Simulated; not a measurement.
# A defect in a wire: Nb wire along [100], 2 atoms a period, divacancy of Nb and Nb

Aim: how much does this defect scatter, and at which energies?

Calculated with an electronic-structure code; DFT PBE, plane waves, PAW; relaxation of a wire's period, in the first sound run; inputs show where later runs differ.

This is a report of a sequence of runs, with most program output left out.

### Step 1. The structure

The cell holds 2 atoms: 2 Nb. Its edges and angles: a = 8.455 Å, b = 8.455 Å, c = 3.310 Å, α = 90.0°, β = 90.0°, γ = 90.0°. Vacuum lies along a and b. The structure's axis is c.

### Step 2. The relaxed wire

Band widths follow the bond lengths, so the wire is relaxed first. The atoms and the third cell vector are free; the box across stays fixed as vacuum. A Fermi-Dirac smearing is set since the result may be a metal. The pressure printed is a third of the stress's trace over the whole box, vacuum included; only the stress along the axis is relaxed.

The input, input.yaml:

```yaml
crystal:
  lattice:
    - [8.455, 0.0, 0.0]
    - [0.0, 8.455, 0.0]
    - [0.0, 0.0, 3.31]
  atoms:
    - { symbol: Nb, position: [0.402128918, 0.402128918, 0.0] }
    - { symbol: Nb, position: [0.597871082, 0.597871082, 0.5] }
kpoints:
  mp_grid: { grid: [1, 1, 25] }
scf:
  occupations: { method: fermi_dirac, width: 0.05 }
hamiltonian:
  xc: pbe
relax:
  cell: { fix: [a, b, alpha, beta, gamma] }
  max_steps: 60
```

The run is started by

```console
$ dft run input.yaml --threads 8 --pin off --max-ram 16384MiB --backend cpu --events-out ev --progress --plain --runs-dir out
```

The job ended after 3.4 s (8 threads of Arm Neoverse V2, shared host; peak memory 0.56 GiB; 22 s of CPU time).

The steps of the relaxation:

| step | energy less that of the first step (eV) | largest force component (eV/Å) | pressure (GPa) | volume (Å³) |
| --- | --- | --- | --- | --- |
| 1 | 0.0000 | 3.0964 | -5.08 | 236.62 |
| 2 | -1.5035 | 1.1864 | -2.89 | 232.83 |
| 3 | -1.8497 | 0.8324 | -0.56 | 221.15 |
| 4 | -2.1340 | 0.0551 | -0.63 | 209.44 |
| 5 | -2.1626 | 0.1377 | 0.26 | 199.07 |
| 6 | -2.1697 | 0.0835 | -0.18 | 201.43 |
| 7 | -2.1706 | 0.0107 | -0.14 | 202.35 |
| 8 | -2.1706 | 0.0006 | -0.14 | 202.19 |
| 9* | -2.1698 | 0.0009 | -0.14 | 202.19 |

Relaxation steps marked * repeat the geometry before them on a plane-wave basis chosen anew for their cell, so energy and pressure can jump there.

Forces are held to the 8 operations that the run works with; a distortion that breaks them can't arise in this run.

| cell as run | before | after | change |
| --- | --- | --- | --- |
| c (Å) | 3.310 | 2.828 | -14.6 % |

The atoms that moved most (Å, along periodic axes as changes of fractional coordinates times the final cell, across vacuum about the mean position):

| atom | dx | dy | dz | length |
| --- | --- | --- | --- | --- |
| Nb1 | 0.137 | 0.137 | 0.000 | 0.193 |
| Nb2 | -0.137 | -0.137 | 0.000 | 0.193 |

Final coordinates:

```
Nb
1.0
     8.45500    0.00000    0.00000
     0.00000    8.45500    0.00000
     0.00000    0.00000    2.82838
Nb
2
Direct
  0.41831 0.41831 0.00000
  0.58169 0.58169 0.50000
```

Numbers from this step:

* energy at zero smearing: -9098.9677 eV
* cell length along the wire: 2.828 Å

The cell's length comes to 2.828 Å with spin left out. That is -15 % against the start, more than a small adjustment.

### Step 3. The perfect wire

This step: DFT PBE, plane waves, PAW; channels and complex bands of a perfect wire.

At the relaxed period the Bloch states of the perfect wire are found at each energy: those that move forward count the open channels, and those that decay describe how a disturbance dies away inside the wire itself. An energy step of 0.05 eV is too coarse for the program's thermal average, and saves time.

The input, input.yaml:

```yaml
crystal:
  lattice:
    - [8.455, 0.0, 0.0]
    - [0.0, 8.455, 0.0]
    - [0.0, 0.0, 2.8283752419]
  atoms:
    - { symbol: Nb, position: [0.418311599, 0.418311599, 0.0] }
    - { symbol: Nb, position: [0.581688401, 0.581688401, 0.5] }
kpoints:
  mp_grid: { grid: [1, 1, 29] }
scf:
  occupations: { method: fermi_dirac, width: 0.05 }
hamiltonian:
  xc: pbe
output:
  transmission:
    e_range: [-1.5, 1.5]
    de: 0.05
    kmesh: [1, 1]
    reduced_basis: true
    leads: [[0, 0]]
basis:
  ecutwfc: "340 eV"
```

Run time: 11 s. Hardware: 8 threads; peak memory 0.84 GiB; 59 s of CPU time.

This step gave:

```
energy at zero smearing                                  : -9098.9682 eV
channels at the energy nearest the Fermi level, one spin : 4
band gap                                                 : 0 eV
```

Table of open channels of the lead, one spin by energy, zero at the Fermi level:

| energy (eV) | open channels of the lead, one spin |
| --- | --- |
| -1.50 | 5 |
| -1.35 | 3 |
| -1.20 | 6 |
| -1.05 | 6 |
| -0.95 | 6 |
| -0.80 | 6 |
| -0.65 | 4 |
| -0.50 | 4 |
| -0.35 | 4 |
| -0.20 | 4 |
| -0.05 | 4 |
| 0.00 | 4 |
| 0.05 | 4 |
| 0.20 | 4 |
| 0.35 | 4 |
| 0.50 | 4 |
| 0.65 | 4 |
| 0.80 | 4 |
| 0.95 | 6 |
| 1.05 | 6 |
| 1.20 | 8 |
| 1.35 | 8 |
| 1.50 | 7 |

The slowest values at each energy, most degenerate partners merged, listed up to 1.5 1/Å. Table of Im kz of the slowest decaying states by energy, zero at the Fermi level:

| energy (eV) | decay 1 (Å⁻¹) | decay 2 (Å⁻¹) | decay 3 (Å⁻¹) | decay 4 (Å⁻¹) |
| --- | --- | --- | --- | --- |
| -1.50 | 0.0725 | 0.288 | 0.792 | 0.921 |
| -1.35 | 0.0166 | 0.191 | 0.267 | 0.764 |
| -1.20 | 0.331 | 0.736 | 0.872 | 0.984 |
| -1.05 | 0.365 | 0.707 | 0.846 | 0.963 |
| -0.90 | 0.386 | 0.677 | 0.819 | 0.941 |
| -0.75 | 0.398 | 0.645 | 0.791 | 0.918 |
| -0.60 | 0.0446 | 0.403 | 0.612 | 0.762 |
| -0.45 | 0.0605 | 0.404 | 0.578 | 0.731 |
| -0.30 | 0.0782 | 0.401 | 0.542 | 0.699 |
| -0.15 | 0.116 | 0.394 | 0.504 | 0.665 |
| 0.00 | 0.133 | 0.383 | 0.464 | 0.629 |
| 0.15 | 0.140 | 0.369 | 0.420 | 0.591 |
| 0.30 | 0.140 | 0.350 | 0.372 | 0.550 |
| 0.45 | 0.133 | 0.317 | 0.326 | 0.506 |
| 0.60 | 0.119 | 0.253 | 0.296 | 0.459 |
| 0.75 | 0.0941 | 0.166 | 0.256 | 0.408 |
| 0.90 | 0.0430 | 0.0789 | 0.199 | 0.356 |
| 1.05 | 0.0871 | 0.152 | 0.301 | 0.575 |
| 1.20 | 0.198 | 0.243 | 0.534 | 0.565 |
| 1.35 | 0.174 | 0.233 | 0.488 | 0.502 |
| 1.50 | 0.0592 | 0.264 | 0.358 | 0.436 |

At the computed energy nearest the Fermi level there are 4 channels a spin.

### Step 4. Relaxing the junction

This step: DFT PBE, plane waves, PAW; relaxation of a junction in a wire, ends held.

System of this step: Nb wire along [100], 2 atoms a period, divacancy of Nb and Nb. The cell holds 16 atoms: 16 Nb. Its edges and angles: a = 8.455 Å, b = 8.455 Å, c = 25.455 Å, α = 90.0°, β = 90.0°, γ = 90.0°. Regions: held atoms, 12 atoms (12 Nb); free atoms, 4 atoms (4 Nb). Vacuum lies along a and b. The structure's axis is c.

4 atoms at the defect are free to relax, while 12 stay where the perfect wire has them, so that the ends still repeat as a lead. The cutoff is set under the files' recommended one to save time.

The input, input.yaml:

```yaml
crystal:
  lattice:
    - [8.455, 0.0, 0.0]
    - [0.0, 8.455, 0.0]
    - [0.0, 0.0, 25.4553771774]
  atoms:
    - { symbol: Nb, position: [0.418311599, 0.418311599, 0.0] }
    - { symbol: Nb, position: [0.581688401, 0.581688401, 0.055555556] }
    - { symbol: Nb, position: [0.418311599, 0.418311599, 0.111111111] }
    - { symbol: Nb, position: [0.581688401, 0.581688401, 0.166666667] }
    - { symbol: Nb, position: [0.418311599, 0.418311599, 0.222222222] }
    - { symbol: Nb, position: [0.581688401, 0.581688401, 0.277777778] }
    - { symbol: Nb, position: [0.418311599, 0.418311599, 0.333333333] }
    - { symbol: Nb, position: [0.581688401, 0.581688401, 0.5] }
    - { symbol: Nb, position: [0.418311599, 0.418311599, 0.555555556] }
    - { symbol: Nb, position: [0.581688401, 0.581688401, 0.611111111] }
    - { symbol: Nb, position: [0.418311599, 0.418311599, 0.666666667] }
    - { symbol: Nb, position: [0.581688401, 0.581688401, 0.722222222] }
    - { symbol: Nb, position: [0.418311599, 0.418311599, 0.777777778] }
    - { symbol: Nb, position: [0.581688401, 0.581688401, 0.833333333] }
    - { symbol: Nb, position: [0.418311599, 0.418311599, 0.888888889] }
    - { symbol: Nb, position: [0.581688401, 0.581688401, 0.944444444] }
kpoints:
  mp_grid: { grid: [1, 1, 1] }
scf:
  occupations: { method: fermi_dirac, width: 0.1 }
hamiltonian:
  xc: pbe
relax:
  constraints: [{ sites: [0, 1, 2, 3, 4, 5, 10, 11, 12, 13, 14, 15] }]
  f_tol: 0.07
  max_steps: 30
basis:
  ecutwfc: "340 eV"
```

Wall time 20 s (8 threads); peak memory 1 GiB; 2.3 min of CPU time.

Step by step:

| step | energy less that of the first step (eV) | largest force component (eV/Å) |
| --- | --- | --- |
| 1 | 0.0000 | 1.8982 |
| 2 | -0.7377 | 0.5764 |
| 3 | -0.8888 | 0.2761 |
| 4 | -0.9898 | 0.2807 |
| 5 | -1.0711 | 0.4324 |
| 6 | -1.0780 | 0.5907 |
| 7 | -1.1164 | 0.2613 |
| 8 | -1.1217 | 0.1979 |
| 9 | -1.1319 | 0.0970 |
| 10 | -1.1382 | 0.1182 |
| 11 | -1.1424 | 0.0870 |
| 12 | -1.1434 | 0.1154 |
| 13 | -1.1443 | 0.0164 |
| 14 | -1.1443 | 0.0167 |

The atoms that moved most (Å):

| atom | dx | dy | dz | length |
| --- | --- | --- | --- | --- |
| Nb8 | -0.228 | -0.228 | 0.597 | 0.678 |
| Nb9 | -0.185 | -0.185 | 0.369 | 0.453 |
| Nb7 | 0.085 | 0.085 | -0.226 | 0.256 |
| Nb10 | 0.176 | 0.176 | -0.014 | 0.250 |

This step gave:

- energy at zero smearing: -72788.5705 eV

The largest force component on a free atom ends at 0.017 eV/Å, under the limit of 0.07.  2 atoms of the wire itself, hydrogen apart, moved by over 0.45 Å, up to 0.68 Å.

### Step 5. Transmission

This step: DFT PBE, plane waves, PAW; transmission of a junction in a wire.

The cell is now read as a scatterer between two semi-infinite leads, named by two sites one period apart. The scattering states in its self-consistent potential are matched to the leads' states at each energy. One point across is taken, as for a wire in vacuum.

The input, input.yaml:

```yaml
crystal:
  lattice:
    - [8.455, 0.0, 0.0]
    - [0.0, 8.455, 0.0]
    - [0.0, 0.0, 25.4553771774]
  atoms:
    - { symbol: Nb, position: [0.418311599, 0.418311599, 2.0e-10] }
    - { symbol: Nb, position: [0.581688401, 0.581688401, 0.0555555557] }
    - { symbol: Nb, position: [0.418311599, 0.418311599, 0.1111111112] }
    - { symbol: Nb, position: [0.581688401, 0.581688401, 0.1666666667] }
    - { symbol: Nb, position: [0.418311599, 0.418311599, 0.2222222222] }
    - { symbol: Nb, position: [0.581688401, 0.581688401, 0.2777777777] }
    - { symbol: Nb, position: [0.4284059322, 0.4284059322, 0.3244587985] }
    - { symbol: Nb, position: [0.5547686554, 0.5547686554, 0.5234595587] }
    - { symbol: Nb, position: [0.3963792849, 0.3963792849, 0.5700666918] }
    - { symbol: Nb, position: [0.602529038, 0.602529038, 0.6105671244] }
    - { symbol: Nb, position: [0.418311599, 0.418311599, 0.6666666667] }
    - { symbol: Nb, position: [0.581688401, 0.581688401, 0.7222222222] }
    - { symbol: Nb, position: [0.418311599, 0.418311599, 0.7777777777] }
    - { symbol: Nb, position: [0.581688401, 0.581688401, 0.8333333332] }
    - { symbol: Nb, position: [0.418311599, 0.418311599, 0.8888888892] }
    - { symbol: Nb, position: [0.581688401, 0.581688401, 0.9444444442] }
kpoints:
  mp_grid: { grid: [1, 1, 4] }
scf:
  occupations: { method: fermi_dirac, width: 0.05 }
hamiltonian:
  xc: pbe
output:
  transmission:
    e_range: [-1.5, 1.5]
    de: 0.05
    kmesh: [1, 1]
    reduced_basis: true
    leads: [[14, 0]]
  dos: { projected: true, e_range: [-4, 3] }
  write_potential: true
  write_density: true
  volumetric_format: npy
  elf: true
basis:
  ecutwfc: "340 eV"
```

Wall time 49 s (8 threads); peak memory 2.5 GiB; 4.8 min of CPU time.

Numbers from this step:

```
energy at zero smearing                                      : -72788.5829 eV
transmission at the energy nearest the Fermi level, one spin : 0.2628
step of the lead's Hamiltonian                               : 21.9 meV
```

Table of transmission, one spin by energy, zero at the Fermi level:

| energy (eV) | transmission, one spin |
| --- | --- |
| -1.50 | 0.0265 |
| -1.35 | 0.0279 |
| -1.20 | 0.0405 |
| -1.05 | 0.0578 |
| -0.95 | 0.0732 |
| -0.80 | 0.102 |
| -0.65 | 0.167 |
| -0.55 | 0.943 |
| -0.50 | 0.819 |
| -0.35 | 0.397 |
| -0.20 | 0.981 |
| -0.05 | 0.214 |
| 0.00 | 0.263 |
| 0.05 | 0.292 |
| 0.15 | 0.234 |
| 0.20 | 0.201 |
| 0.35 | 0.138 |
| 0.50 | 0.131 |
| 0.65 | 0.147 |
| 0.80 | 0.186 |
| 0.95 | 0.527 |
| 1.05 | 0.539 |
| 1.20 | 0.547 |
| 1.35 | 0.545 |
| 1.50 | 0.576 |

Table of open channels of the lead, one spin by energy, zero at the Fermi level:

| energy (eV) | open channels of the lead, one spin |
| --- | --- |
| -1.50 | 5 |
| -1.40 | 3 |
| -1.30 | 5 |
| -1.20 | 6 |
| -1.10 | 6 |
| -1.00 | 6 |
| -0.90 | 6 |
| -0.80 | 6 |
| -0.65 | 4 |
| -0.55 | 4 |
| -0.45 | 4 |
| -0.35 | 4 |
| -0.25 | 4 |
| -0.15 | 4 |
| -0.05 | 4 |
| 0.00 | 4 |
| 0.05 | 4 |
| 0.15 | 4 |
| 0.25 | 4 |
| 0.35 | 4 |
| 0.45 | 4 |
| 0.55 | 4 |
| 0.65 | 4 |
| 0.80 | 4 |
| 0.90 | 4 |
| 1.00 | 6 |
| 1.10 | 8 |
| 1.20 | 8 |
| 1.30 | 8 |
| 1.40 | 7 |
| 1.50 | 7 |

Projected DOS an atom over height of the atomic layer and energy from the Fermi level. Layers: Nb Nb Nb Nb Nb Nb Nb Nb Nb Nb Nb Nb Nb Nb Nb Nb (hydrogen named only where alone); broadened by a Gaussian of 0.15 eV, since few k-points sample the long cell.

Values in states/eV, 22 rows by 16 columns, each cell a mean:
```
2.06 2.29 1.70 2.24 1.72 1.43 1.21 0.89 1.55 2.24 1.57 1.47 1.80 2.26 2.09 1.80
3.26 2.78 2.71 2.40 2.30 1.42 1.30 1.46 1.94 2.76 2.12 2.42 2.46 3.26 3.14 3.05
2.08 1.69 1.53 1.55 1.45 0.70 1.28 1.04 1.53 1.90 1.58 1.64 1.75 2.11 1.99 1.77
0.97 1.39 0.91 1.28 1.38 0.45 1.58 1.01 1.02 1.33 1.62 0.84 1.33 0.91 0.93 1.25
0.74 0.87 0.79 1.14 1.09 0.50 1.80 0.76 0.75 0.88 1.19 0.74 0.79 0.66 0.69 0.79
1.00 0.71 1.10 1.35 1.05 0.65 2.73 1.08 0.93 0.86 1.09 1.27 0.91 0.82 0.92 0.80
1.23 0.76 1.44 1.46 1.14 0.92 2.71 2.21 1.11 1.10 1.52 1.85 1.45 1.15 1.17 1.08
0.96 0.66 1.41 1.01 0.76 1.19 2.41 2.31 0.97 1.05 0.92 1.52 1.23 0.87 0.96 1.09
1.31 1.22 1.71 1.01 0.83 1.87 2.76 2.48 1.58 0.90 0.70 1.57 1.38 1.12 1.39 1.43
1.58 2.03 1.65 1.13 1.60 2.54 2.35 2.23 2.40 1.53 1.18 1.29 1.53 1.60 1.82 1.72
1.83 2.40 1.79 1.65 1.76 2.51 1.94 1.89 2.56 2.32 2.04 1.48 2.35 2.25 1.72 1.75
2.46 2.48 1.76 2.12 1.49 1.85 1.51 1.78 1.84 2.33 2.03 1.77 2.31 2.73 2.12 2.17
2.45 2.52 2.29 3.19 1.96 1.90 1.04 1.28 1.73 1.89 2.65 2.72 2.11 2.76 2.59 2.47
2.40 2.28 2.24 2.60 2.60 2.15 1.46 2.07 2.60 2.61 3.02 2.54 2.45 2.64 2.80 2.58
2.26 1.88 2.29 2.06 3.27 2.00 1.75 1.24 1.53 1.84 1.81 1.09 1.60 1.70 2.23 2.27
0.95 0.90 0.86 0.95 1.48 1.04 0.90 1.07 1.39 1.63 1.24 0.95 0.61 0.45 0.64 0.89
0.58 0.64 0.55 0.69 0.86 0.70 0.54 1.12 1.46 1.65 1.22 1.15 0.59 0.34 0.31 0.47
0.52 0.58 0.48 0.47 0.39 0.23 0.15 0.19 0.29 0.37 0.51 0.59 0.64 0.60 0.58 0.61
0.26 0.36 0.55 0.59 0.67 0.39 0.30 0.04 0.11 0.19 0.50 0.69 0.79 0.68 0.48 0.35
0.22 0.25 0.37 0.36 0.41 0.22 0.17 0.02 0.04 0.08 0.23 0.34 0.41 0.36 0.29 0.23
0.62 0.55 0.53 0.39 0.32 0.14 0.10 0.01 0.02 0.04 0.12 0.21 0.34 0.42 0.54 0.57
0.24 0.21 0.20 0.14 0.12 0.05 0.04 0.00 0.01 0.01 0.04 0.08 0.13 0.16 0.20 0.22
```
Columns: height of the atomic layer (Å) from 5.1e-9 to 24.0 (not evenly spaced); rows upwards: energy from the Fermi level (eV) from -3.98 to 1.47.

Valence density in the ca plane at fractional y = 0.418, with atoms of Nb within 0.2 Å of it. It is the smooth field of the valence electrons, not physical close to the nuclei.

Ten steps, logarithmic in the rise over the least value, from '0' (0.0 e/Å³) to '9' (5.1 e/Å³), each cell a mean:
```
00000000000000000000000000000000000000000000
00000000000000000000000000000000000000000000
00000000000000000000000000000000000000000000
00000000000000000000000000000000000000000000
00000000000000000000000000000000000000000000
00000000000001100000000000000000000000000000
00000000001111111111111111111111111111111111
00000000011222222211222222222222222222222222
10000000123333322222222333322223333222333322
10000001233444333333333333333333333333333333
21000001234455544445665444456654444565444456
31000001234567765457887544589875446898644578
31000001123579987568999644799985457999754589
31000001123589997569999644799985457999854589
31000000112479997558998534689975346899643479
11000000012357875445665323456653334666433346
10000000001124443222332222223322222233222223
00000000000011221111111111111111111111111111
00000000000000001100000000000000000000000000
00000000000000000000000000000000000000000000
00000000000000000000000000000000000000000000
00000000000000000000000000000000000000000000
00000000000000000000000000000000000000000000
```
Columns run along c (16.0 Å, from fractional 0.37 to 1.00 of the cell), rows up along a (8.5 Å). Atoms in or near the plane, at fractional coordinates: Nb at (0.57, 0.40), Nb at (0.67, 0.42), Nb at (0.78, 0.42), Nb at (0.89, 0.42).

ELF in the ca plane at fractional y = 0.418, with atoms of Nb within 0.2 Å of it. It is the smooth field of the valence electrons, not physical close to the nuclei.

Values, 12 rows by 16 columns, each cell a mean:
```
0.01 0.00 0.01 0.04 0.07 0.04 0.01 0.01 0.01 0.01 0.01 0.01 0.02 0.02 0.01 0.02
0.05 0.01 0.02 0.07 0.22 0.18 0.04 0.06 0.05 0.06 0.11 0.06 0.09 0.12 0.05 0.09
0.16 0.02 0.03 0.06 0.30 0.34 0.10 0.22 0.14 0.14 0.31 0.13 0.19 0.31 0.11 0.22
0.29 0.06 0.06 0.05 0.26 0.45 0.21 0.45 0.27 0.24 0.51 0.21 0.30 0.50 0.18 0.37
0.29 0.12 0.17 0.12 0.27 0.51 0.40 0.47 0.40 0.36 0.50 0.34 0.40 0.49 0.31 0.44
0.17 0.17 0.31 0.24 0.36 0.34 0.42 0.38 0.39 0.39 0.40 0.41 0.39 0.40 0.42 0.38
0.17 0.16 0.39 0.37 0.49 0.60 0.37 0.56 0.48 0.41 0.57 0.40 0.48 0.56 0.33 0.53
0.18 0.12 0.36 0.40 0.52 0.64 0.34 0.64 0.43 0.38 0.66 0.36 0.45 0.65 0.28 0.54
0.18 0.07 0.23 0.30 0.20 0.36 0.32 0.23 0.21 0.28 0.22 0.29 0.25 0.22 0.31 0.23
0.15 0.03 0.10 0.16 0.04 0.11 0.34 0.11 0.20 0.25 0.06 0.26 0.21 0.08 0.28 0.15
0.08 0.01 0.03 0.05 0.03 0.08 0.17 0.08 0.10 0.11 0.04 0.10 0.10 0.05 0.11 0.08
0.02 0.00 0.01 0.02 0.02 0.02 0.02 0.02 0.02 0.01 0.01 0.01 0.01 0.01 0.01 0.02
```
Columns run along c (16.0 Å, from fractional 0.37 to 1.00 of the cell), rows up along a (8.5 Å). Atoms in or near the plane, at fractional coordinates: Nb at (0.57, 0.40), Nb at (0.67, 0.42), Nb at (0.78, 0.42), Nb at (0.89, 0.42).

Electrostatic potential energy in the ca plane at fractional y = 0.418, with atoms of Nb within 0.2 Å of it. With pseudopotentials it is smooth inside the atoms' cores, unlike the true potential.

Ten even steps from '0' (-61 eV) to '9' (4 eV), each cell a mean:
```
99999999999999999999999999999999999999999999
99999999999999999999999999999999999999999999
99999999999999999999999999999999999999999999
99999999999999999999999999999999999999999999
99999999999999999999999999999999999999999999
99999999999999999999999999999999999999999999
99999999999999999999999999999999999999999999
99999999999999999999999999999999999999999999
99999999998899999999999999999999999999999999
99999999998889999999999999999999999999999999
99999999998888889998667899876689998767899987
89999999999875458884114798731258986212689852
89999999999840015861001588500027884000378720
89999999999730004761000588500016873000378720
89999999999840005873003788620047985101589841
99999999999863247887557899875578998656899876
99999999999987789999888999988899999888999998
99999999999999999999999999999999999999999999
99999999999999999999999999999999999999999999
99999999999999999999999999999999999999999999
99999999999999999999999999999999999999999999
99999999999999999999999999999999999999999999
99999999999999999999999999999999999999999999
```
Columns run along c (16.0 Å, from fractional 0.37 to 1.00 of the cell; values clipped at the 3rd and 97th percentile), rows up along a (8.5 Å). Atoms in or near the plane, at fractional coordinates: Nb at (0.57, 0.40), Nb at (0.67, 0.42), Nb at (0.78, 0.42), Nb at (0.89, 0.42).

The transmission at the computed energy nearest the Fermi level is 0.263, with 4 channels a spin open in the lead. At its weakest place the cell's atoms lie 5.29 Å apart, against 2.41 Å in the perfect wire: the wire is cut there, and this is tunnelling through vacuum. The lead's Hamiltonian steps by 21.9 meV, which the program lets pass, though it counts in the error estimate.

(Continued in part 2 of 2.)

[Logs are printed without paths, hosts, clocks, repeated set-up lines and the standing remarks that a program may print on its own settings, such as how far it seeks lower states.]

[Hosts, paths, dates, database ids (printed as entryN), source tags and the programs' standing remarks are cut or masked in the printed files.]
